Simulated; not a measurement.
# B on Cu(111): change of the work function

How does B on the fcc site change the work function of Cu(111) as the layer fills?

Calculated with an electronic-structure code; plane-wave DFT, PBE, built-in PAW.

Report form: the programs' logs are mostly left out.

## (1) The structure

The cell holds 4 atoms: 4 Cu. Cell: a = 2.553 Å, b = 2.553 Å, c = 24.253 Å, α = 90.0°, β = 90.0°, γ = 60.0°. Vacuum lies along c.

## (2) The clean slab

The bare slab comes first, as the zero from which every change is counted. The two lowest layers are held at bulk places and the upper ones relax. The dipole correction removes the false field that a one-sided slab makes across the periodic vacuum, so each face gets a flat vacuum level of its own.

The input, input.yaml:

```yaml
crystal:
  lattice:
    - [2.5526554801, 0.0, 0.0]
    - [1.27632774, 2.2106644929, 0.0]
    - [0.0, 0.0, 24.2527034153]
  atoms:
    - { symbol: Cu, position: [0.0, 0.0, 0.3710926508] }
    - { symbol: Cu, position: [0.3333333333, 0.3333333333, 0.4570308836] }
    - { symbol: Cu, position: [0.6666666667, 0.6666666667, 0.5429691164] }
    - { symbol: Cu, position: [0.0, 0.0, 0.6289073492] }
kpoints:
  mp_grid: { grid: [12, 12, 1] }
hamiltonian:
  xc: pbe
scf:
  occupations: { method: fermi_dirac, width: 0.1 }
  convergence: { dr2_threshold: 1.0e-08 }
efield:
  axis: 3
  dipole_correction: true
  ramp_position: 0.97
  ramp_width: 0.06
relax:
  f_tol: 0.02
  max_steps: 60
  constraints: [{ sites: [0, 1] }]
output:
  write_potential: true
  write_density: true
  volumetric_format: npy
```

Started as:

```console
$ dft run input.yaml --threads 4 --pin off --max-ram 16384MiB --backend cpu --events-out ev --progress --plain --runs-dir out
```

The job ended after 2.6 s (4 threads of Intel Xeon Platinum 8488C (Sapphire Rapids), shared host; peak memory 0.55 GiB).

Hardly anything moved in the relaxation; the energy changed by under 0.2 meV an atom.

Numbers from this step:

```
energy at zero smearing   : -26499.7681 eV
work function, upper face : 4.786 eV
dipole along the normal   : -1.40e-6 e·Å
```

Running mean over 2.084 Å of the planar mean; the ramp of the sawtooth is left out. Table of electron's electrostatic potential energy less the Fermi level by z:

| z (Å) | electron's electrostatic potential energy less the Fermi level (eV) |
| --- | --- |
| 3 | 4.79 |
| 4 | 4.79 |
| 5 | 4.78 |
| 6 | 4.73 |
| 7 | 4.11 |
| 8 | -2.75 |
| 9 | -8.54 |
| 10 | -8.78 |
| 11 | -8.83 |
| 12 | -8.81 |
| 13 | -8.82 |
| 14 | -8.79 |
| 15 | -8.69 |
| 16 | -5.25 |
| 17 | 3.41 |
| 18 | 4.68 |
| 19 | 4.78 |
| 20 | 4.79 |
| 21 | 4.79 |

The work function of the upper face is 4.79 eV.

## (3) Adsorbate added, k-mesh 4×4×1, coverage 0.111 ML

System of this step: Cu36B (B/Cu(111)). The cell holds 37 atoms: 36 Cu and 1 B. Cell: a = 7.658 Å, b = 7.658 Å, c = 25.919 Å, α = 90.0°, β = 90.0°, γ = 60.0°. Vacuum lies along c.

The clean slab as it ended is repeated in the plane and the adsorbate is set on one face; the cell's size fixes the coverage, and the k-mesh shrinks with it to keep the sampling density about even. Adsorbate and upper layers relax, since the dipole depends on the height.

The input, input.yaml:

```yaml
crystal:
  lattice:
    - [7.6579664403, 1.0e-10, 0.0]
    - [3.8289832201, 6.6319934787, 0.0]
    - [0.0, 0.0, 25.9193522616]
  atoms:
    - { symbol: Cu, position: [0.0, 0.0, 0.3472308995] }
    - { symbol: Cu, position: [0.1111111111, 0.1111111111, 0.4276431895] }
    - { symbol: Cu, position: [0.2222222222, 0.2222222222, 0.5080554796] }
    - { symbol: Cu, position: [0.0, 0.0, 0.5884677697] }
    - { symbol: Cu, position: [0.0, 0.3333333333, 0.3472308995] }
    - { symbol: Cu, position: [0.1111111111, 0.4444444444, 0.4276431895] }
    - { symbol: Cu, position: [0.2222222222, 0.5555555556, 0.5080554796] }
    - { symbol: Cu, position: [0.0, 0.3333333333, 0.5884677697] }
    - { symbol: Cu, position: [0.0, 0.6666666667, 0.3472308995] }
    - { symbol: Cu, position: [0.1111111111, 0.7777777778, 0.4276431895] }
    - { symbol: Cu, position: [0.2222222222, 0.8888888889, 0.5080554796] }
    - { symbol: Cu, position: [0.0, 0.6666666667, 0.5884677697] }
    - { symbol: Cu, position: [0.3333333333, 0.0, 0.3472308995] }
    - { symbol: Cu, position: [0.4444444444, 0.1111111111, 0.4276431895] }
    - { symbol: Cu, position: [0.5555555556, 0.2222222222, 0.5080554796] }
    - { symbol: Cu, position: [0.3333333333, 0.0, 0.5884677697] }
    - { symbol: Cu, position: [0.3333333333, 0.3333333333, 0.3472308995] }
    - { symbol: Cu, position: [0.4444444444, 0.4444444444, 0.4276431895] }
    - { symbol: Cu, position: [0.5555555556, 0.5555555556, 0.5080554796] }
    - { symbol: Cu, position: [0.3333333333, 0.3333333333, 0.5884677697] }
    - { symbol: Cu, position: [0.3333333333, 0.6666666667, 0.3472308995] }
    - { symbol: Cu, position: [0.4444444444, 0.7777777778, 0.4276431895] }
    - { symbol: Cu, position: [0.5555555556, 0.8888888889, 0.5080554796] }
    - { symbol: Cu, position: [0.3333333333, 0.6666666667, 0.5884677697] }
    - { symbol: Cu, position: [0.6666666667, 0.0, 0.3472308995] }
    - { symbol: Cu, position: [0.7777777778, 0.1111111111, 0.4276431895] }
    - { symbol: Cu, position: [0.8888888889, 0.2222222222, 0.5080554796] }
    - { symbol: Cu, position: [0.6666666667, 0.0, 0.5884677697] }
    - { symbol: Cu, position: [0.6666666667, 0.3333333333, 0.3472308995] }
    - { symbol: Cu, position: [0.7777777778, 0.4444444444, 0.4276431895] }
    - { symbol: Cu, position: [0.8888888889, 0.5555555556, 0.5080554796] }
    - { symbol: Cu, position: [0.6666666667, 0.3333333333, 0.5884677697] }
    - { symbol: Cu, position: [0.6666666667, 0.6666666667, 0.3472308995] }
    - { symbol: Cu, position: [0.7777777778, 0.7777777778, 0.4276431895] }
    - { symbol: Cu, position: [0.8888888889, 0.8888888889, 0.5080554796] }
    - { symbol: Cu, position: [0.6666666667, 0.6666666667, 0.5884677697] }
    - { symbol: B, position: [0.1111111111, 0.1111111111, 0.6527691005] }
kpoints:
  mp_grid: { grid: [4, 4, 1] }
hamiltonian:
  xc: pbe
scf:
  occupations: { method: fermi_dirac, width: 0.1 }
  convergence: { dr2_threshold: 1.0e-08 }
efield:
  axis: 3
  dipole_correction: true
  ramp_position: 0.97
  ramp_width: 0.06
relax:
  f_tol: 0.02
  max_steps: 60
  constraints:
    - { sites: [0, 1, 4, 5, 8, 9, 12, 13, 16, 17, 20, 21, 24, 25, 28, 29, 32, 33] }
output:
  write_potential: true
  write_density: true
  volumetric_format: npy
```

Elapsed: 7.6 min, on 4 threads; peak memory 9.5 GiB.

Relaxation path:

| step | energy less that of the first step (eV) | largest force component (eV/Å) |
| --- | --- | --- |
| 1 | 0.0000 | 2.4507 |
| 2 | -0.3924 | 1.9050 |
| 3 | -0.6653 | 0.2994 |
| 4 | -0.6878 | 0.1492 |
| 5 | -0.6936 | 0.0310 |
| 6 | -0.6937 | 0.0007 |

The run keeps the 6 symmetry operations that it works with, so distortions that break them were not tested.

The atoms that moved most (Å):

| atom | dx | dy | dz | length |
| --- | --- | --- | --- | --- |
| B37 | 0.000 | 0.000 | -0.453 | 0.453 |
| Cu8 | 0.000 | 0.061 | 0.036 | 0.071 |
| Cu4 | -0.053 | -0.030 | 0.036 | 0.071 |
| Cu16 | 0.053 | -0.030 | 0.036 | 0.071 |
| Cu36 | 0.005 | 0.003 | -0.025 | 0.026 |
| Cu12 | -0.005 | 0.003 | -0.025 | 0.026 |
| Cu28 | 0.000 | -0.006 | -0.025 | 0.026 |
| Cu23 | -0.002 | 0.001 | -0.012 | 0.013 |

The relaxed structure:

```
Cu B
1.0
     7.65797    0.00000    0.00000
     3.82898    6.63199    0.00000
     0.00000    0.00000   25.91935
Cu B
36 1
Direct
  0.00000 0.00000 0.34723
  0.11111 0.11111 0.42764
  0.22172 0.22172 0.50807
  0.99541 0.99541 0.58986
  0.00000 0.33333 0.34723
  0.11111 0.44444 0.42764
  0.22261 0.55536 0.50821
  0.99541 0.34251 0.58986
  0.00000 0.66667 0.34723
  0.11111 0.77778 0.42764
  0.22172 0.88990 0.50807
  0.99910 0.66712 0.58750
  0.33333 0.00000 0.34723
  0.44444 0.11111 0.42764
  0.55536 0.22261 0.50821
  0.34251 0.99541 0.58986
  0.33333 0.33333 0.34723
  0.44444 0.44444 0.42764
  0.55536 0.55536 0.50821
  0.33350 0.33350 0.58893
  0.33333 0.66667 0.34723
  0.44444 0.77778 0.42764
  0.55520 0.88907 0.50758
  0.33350 0.66634 0.58893
  0.66667 0.00000 0.34723
  0.77778 0.11111 0.42764
  0.88990 0.22172 0.50807
  0.66712 0.99910 0.58750
  0.66667 0.33333 0.34723
  0.77778 0.44444 0.42764
  0.88907 0.55520 0.50758
  0.66634 0.33350 0.58893
  0.66667 0.66667 0.34723
  0.77778 0.77778 0.42764
  0.88907 0.88907 0.50758
  0.66712 0.66712 0.58750
  0.11111 0.11111 0.63528
```

Numbers from this step:

```yaml
energy_at_zero_smearing: -238651.6790 eV
work_function_upper_face: 4.978 eV
work_function_lower_face: 4.823 eV
dipole_along_the_normal: -0.04334 e·Å
step_between_the_vacuum_levels: 0.1544 eV
```

Running mean over 2.084 Å of the planar mean; the ramp of the sawtooth is left out. The electron's electrostatic potential energy less the Fermi level by z:

| z (Å) | electron's electrostatic potential energy less the Fermi level (eV) |
| --- | --- |
| 4 | 4.82 |
| 5 | 4.82 |
| 6 | 4.77 |
| 7 | 4.13 |
| 8 | -2.73 |
| 9 | -8.54 |
| 10 | -8.79 |
| 11 | -8.85 |
| 12 | -8.84 |
| 13 | -8.81 |
| 14 | -8.73 |
| 15 | -8.85 |
| 16 | -6.06 |
| 17 | 2.74 |
| 18 | 4.72 |
| 19 | 4.96 |
| 20 | 4.98 |
| 21 | 4.98 |
| 22 | 4.98 |

The relaxation took 6 steps and lowered the energy by 0.69 eV; the largest force on the free atoms ends at 7.4e-4 eV/Å.

The covered face has 4.98 eV, +0.19 eV against the clean one; the bare back face has moved by +0.04 eV, a measure of how thin the slab is.

## (4) The covered slab, k-mesh 6×6×1, coverage 0.25 ML

System of this step: Cu16B (B/Cu(111)). The cell holds 17 atoms: 16 Cu and 1 B. Cell: a = 5.105 Å, b = 5.105 Å, c = 25.919 Å, α = 90.0°, β = 90.0°, γ = 60.0°. Vacuum lies along c.

Another coverage, to see how the dipoles act on each other as their distance changes.

The input, input.yaml:

```yaml
crystal:
  lattice:
    - [5.1053109602, 1.0e-10, 0.0]
    - [2.5526554801, 4.4213289858, 0.0]
    - [0.0, 0.0, 25.9193522616]
  atoms:
    - { symbol: Cu, position: [0.0, 0.0, 0.3472308995] }
    - { symbol: Cu, position: [0.1666666667, 0.1666666667, 0.4276431895] }
    - { symbol: Cu, position: [0.3333333333, 0.3333333333, 0.5080554796] }
    - { symbol: Cu, position: [0.0, 0.0, 0.5884677697] }
    - { symbol: Cu, position: [0.0, 0.5, 0.3472308995] }
    - { symbol: Cu, position: [0.1666666667, 0.6666666667, 0.4276431895] }
    - { symbol: Cu, position: [0.3333333333, 0.8333333333, 0.5080554796] }
    - { symbol: Cu, position: [0.0, 0.5, 0.5884677697] }
    - { symbol: Cu, position: [0.5, 0.0, 0.3472308995] }
    - { symbol: Cu, position: [0.6666666667, 0.1666666667, 0.4276431895] }
    - { symbol: Cu, position: [0.8333333333, 0.3333333333, 0.5080554796] }
    - { symbol: Cu, position: [0.5, 0.0, 0.5884677697] }
    - { symbol: Cu, position: [0.5, 0.5, 0.3472308995] }
    - { symbol: Cu, position: [0.6666666667, 0.6666666667, 0.4276431895] }
    - { symbol: Cu, position: [0.8333333333, 0.8333333333, 0.5080554796] }
    - { symbol: Cu, position: [0.5, 0.5, 0.5884677697] }
    - { symbol: B, position: [0.1666666667, 0.1666666667, 0.6527691005] }
kpoints:
  mp_grid: { grid: [6, 6, 1] }
hamiltonian:
  xc: pbe
scf:
  occupations: { method: fermi_dirac, width: 0.1 }
  convergence: { dr2_threshold: 1.0e-08 }
efield:
  axis: 3
  dipole_correction: true
  ramp_position: 0.97
  ramp_width: 0.06
relax:
  f_tol: 0.02
  max_steps: 60
  constraints: [{ sites: [0, 1, 4, 5, 8, 9, 12, 13] }]
output:
  dos: { projected: true, e_range: [-8, 4] }
  write_potential: true
  write_density: true
  volumetric_format: npy
  elf: true
```

Wall time 1.7 min (4 threads); peak memory 2.8 GiB.

Relaxation path:

| step | energy less that of the first step (eV) | largest force component (eV/Å) |
| --- | --- | --- |
| 1 | 0.0000 | 2.5121 |
| 2 | -0.4119 | 1.9784 |
| 3 | -0.6922 | 0.2877 |
| 4 | -0.7109 | 0.1621 |
| 5 | -0.7166 | 0.0216 |
| 6 | -0.7167 | 0.0029 |

The run keeps the 6 symmetry operations that it works with, so distortions that break them were not tested.

The atoms that moved most (Å):

| atom | dx | dy | dz | length |
| --- | --- | --- | --- | --- |
| B17 | 0.000 | 0.000 | -0.453 | 0.453 |
| Cu16 | 0.000 | 0.000 | 0.107 | 0.107 |
| Cu4 | -0.033 | -0.019 | 0.015 | 0.040 |
| Cu8 | 0.000 | 0.038 | 0.015 | 0.040 |
| Cu12 | 0.033 | -0.019 | 0.015 | 0.040 |
| Cu11 | -0.005 | 0.003 | 0.006 | 0.008 |
| Cu3 | 0.005 | 0.003 | 0.006 | 0.008 |
| Cu7 | 0.000 | -0.005 | 0.006 | 0.008 |

The relaxed structure:

```xyz
17
Lattice="5.1053 0.0000 0.0000 2.5527 4.4213 0.0000 0.0000 0.0000 25.9194" Properties=species:S:1:pos:R:3
Cu    0.0000    0.0000    9.0000
Cu    1.2763    0.7369   11.0842
Cu    2.5572    1.4764   13.1749
Cu   -0.0326   -0.0188   15.2674
Cu    1.2763    2.2107    9.0000
Cu    2.5527    2.9476   11.0842
Cu    3.8290    3.6791   13.1749
Cu    1.2763    2.2483   15.2674
Cu    2.5527    0.0000    9.0000
Cu    3.8290    0.7369   11.0842
Cu    5.1007    1.4764   13.1749
Cu    2.5853   -0.0188   15.2674
Cu    3.8290    2.2107    9.0000
Cu    5.1053    2.9476   11.0842
Cu    6.3816    3.6844   13.1612
Cu    3.8290    2.2107   15.3594
B     1.2763    0.7369   16.4661
```

This step gave:

| Property | Result |
| --- | --- |
| energy at zero smearing | -106152.8651 eV |
| work function, upper face | 5.206 eV |
| work function, lower face | 4.851 eV |
| dipole along the normal | -0.04432 e·Å |
| step between the vacuum levels | 0.3553 eV |

The density of states has structure finer than the step of the table below, so its rows give means over 0.25 eV, whole bins alone (the curve runs from -8 to 1.98 eV). Peaks (eV: height): -3.580: 87.6, -2.920: 80.9, -2.710: 108, -2.620: 117, -1.920: 72.3, -1.680: 114, -1.500: 74.1.

The density of states by energy, zero at the Fermi level; means over each step:

| energy (eV) | density of states (states/eV a cell) |
| --- | --- |
| -7.75 | 1.26 |
| -7.50 | 1.41 |
| -7.25 | 2.05 |
| -7.00 | 0.869 |
| -6.75 | 2.45 |
| -6.50 | 5.51 |
| -6.25 | 1.01 |
| -6.00 | 2.49 |
| -5.75 | 1.60 |
| -5.50 | 7.97 |
| -5.25 | 5.96 |
| -5.00 | 8.53 |
| -4.75 | 17.0 |
| -4.50 | 21.9 |
| -4.25 | 31.6 |
| -4.00 | 35.2 |
| -3.75 | 32.7 |
| -3.50 | 43.2 |
| -3.25 | 50.1 |
| -3.00 | 55.8 |
| -2.75 | 64.2 |
| -2.50 | 47.6 |
| -2.25 | 55.0 |
| -2.00 | 57.0 |
| -1.75 | 76.4 |
| -1.50 | 47.0 |
| -1.25 | 7.88 |
| -1.00 | 7.32 |
| -0.75 | 6.26 |
| -0.50 | 6.47 |
| -0.25 | 4.83 |
| 0.00 | 7.32 |
| 0.25 | 5.95 |
| 0.50 | 5.25 |
| 0.75 | 2.28 |
| 1.00 | 5.41 |
| 1.25 | 6.91 |
| 1.50 | 6.41 |
| 1.75 | 3.91 |

Projected DOS per atom over height of the atomic layer and energy from the Fermi level. Layers: Cu4 Cu4 Cu4 Cu4 B from below.

Values in states/eV, 22 rows by 5 columns, each cell a mean:
```
0.15 0.15 0.12 0.11 0.63
0.23 0.21 0.23 0.16 1.06
0.12 0.13 0.11 0.15 0.83
0.27 0.27 0.19 0.18 1.21
0.35 0.27 0.28 0.19 0.91
0.25 0.22 0.30 0.31 0.90
0.49 0.41 0.37 0.34 0.63
2.40 2.01 1.85 1.01 0.41
4.98 3.94 3.94 3.39 0.30
3.67 2.57 3.60 2.91 0.45
4.96 3.60 3.37 3.21 0.36
2.25 2.94 3.02 3.67 0.40
1.65 2.21 1.90 2.93 0.57
1.20 2.39 2.15 2.25 0.52
0.64 1.42 1.25 1.37 0.50
0.34 0.57 0.54 0.63 0.26
0.30 0.41 0.38 0.39 0.20
0.12 0.16 0.16 0.12 0.10
0.16 0.21 0.29 0.13 0.18
0.10 0.08 0.15 0.05 0.15
0.05 0.18 0.12 0.04 0.11
0.05 0.14 0.05 0.04 0.17
```
Columns: height of the atomic layer (Å) from 9 to 16.5 (not evenly spaced); rows upwards: energy from the Fermi level (eV) from -7.96 to 1.95.

ELF in the ca plane at fractional y = 0.167, with atoms of Cu and B within 0.2 Å of it. It is the smooth field of the valence electrons, not physical close to the nuclei.

Ten even steps from '0' (0.00) to '9' (0.84), each cell a mean:
```
21222222222221222222222578753100000000000000
21222222222222222222222344321000000000000000
22222222222222222222222222100000000000000000
23222322474223222222223221000000000000000000
23333322695223332223333221000000000000000000
22222322453223222222222221000000000000000000
22222222222222221222222222110000000000000000
21222222222222222222222345431000000000000000
21222222222222222222223588764200000000000000
22222222222222222222225889986310000000000000
33322322474223222222346436997420000000000000
33333322695223332222356104997420000000000000
23222222453222222222247547997420000000000000
22222222222222222222225899985310000000000000
```
Columns run along c (16.0 Å, from fractional 0.31 to 0.92 of the cell), rows up along a (5.1 Å). Atoms in or near the plane, at fractional coordinates: Cu at (0.43, 0.17), Cu at (0.43, 0.67), B at (0.64, 0.17).

Electrostatic potential energy in the ca plane at fractional y = 0.167, with atoms of Cu and B within 0.2 Å of it. With pseudopotentials it is smooth inside the atoms' cores, unlike the true potential.

Ten even steps from '0' (-43 eV) to '9' (7 eV), each cell a mean:
```
98645899888997546887557899999999999999999999
98655898888987547887557999999999999999999999
99877887434888778998778999999999999999999999
99989984000589889999889999999999999999999999
99999983000489999999999999999999999999999999
99888985001689889999889999999999999999999999
99767888546888778998678999999999999999999999
98645899888987546887457999999999999999999999
98655898888987557887557889999999999999999999
99877887435888778998777657999999999999999999
99989984000589889999886103899999999999999999
99999983000489999999984001799999999999999999
99988985001689889999886214899999999999999999
99767888546888778998777778999999999999999999
```
Columns run along c (16.0 Å, from fractional 0.31 to 0.92 of the cell; values clipped at the 3rd and 97th percentile), rows up along a (5.1 Å). Atoms in or near the plane, at fractional coordinates: Cu at (0.43, 0.17), Cu at (0.43, 0.67), B at (0.64, 0.17).

Valence density in the ca plane at fractional y = 0.167, with atoms of Cu and B within 0.2 Å of it. It is the smooth field of the valence electrons, not physical close to the nuclei.

Ten steps, logarithmic in the rise over the least value, from '0' (0 e/Å³) to '9' (48 e/Å³), each cell a mean:
```
00222100010001221111221100000000000000000000
00122100111001221101221000000000000000000000
00111001343101111001110000000000000000000000
00000013786210000000000000000000000000000000
00000014897210000000000000000000000000000000
00010012675200000000110000000000000000000000
00111101232101111001111000000000000000000000
00222100010001221111221000000000000000000000
00122100111001221101221100000000000000000000
00111001343101111001111111000000000000000000
00000013786210000000011111000000000000000000
00000014897210000000011111100000000000000000
00010012675200000000111111000000000000000000
00111101232101111001111111000000000000000000
```
Columns run along c (16.0 Å, from fractional 0.31 to 0.92 of the cell), rows up along a (5.1 Å). Atoms in or near the plane, at fractional coordinates: Cu at (0.43, 0.17), Cu at (0.43, 0.67), B at (0.64, 0.17).

The relaxation took 6 steps and lowered the energy by 0.72 eV; the largest force on the free atoms ends at 0.0029 eV/Å.

By hand: a sheet of dipoles makes a step −p/(ε₀A) in the electron's potential. With e/ε₀ = 180.95 V·Å, p = -0.04432 e·Å and A = 22.57 Å², that is −180.95 × (-0.04432) / 22.57 = +0.355 eV, and the two vacuum levels of the run differ by +0.355 eV.

The covered face has 5.21 eV, +0.42 eV against the clean one; the bare back face has moved by +0.06 eV, a measure of how thin the slab is.

[end of part 1 of 2]

[Logs are printed without paths, hosts, clocks, repeated set-up lines and the standing remarks that a program may print on its own settings, such as how far it seeks lower states.]

[Hosts, paths, dates, database ids (printed as entryN), source tags and the programs' standing remarks are cut or masked in the printed files.]

[Maps of the electrostatic potential energy from the program leave out the sawtooth potential of an applied field or a dipole correction, so their vacuum need not be flat; planar profiles and work functions include it.]

[The density of states shown here was stored with 400 of the rows of the run's finer table, so its peaks can read low, often by over a quarter, or be missed, and its means over a window can be off by a tenth or more.]
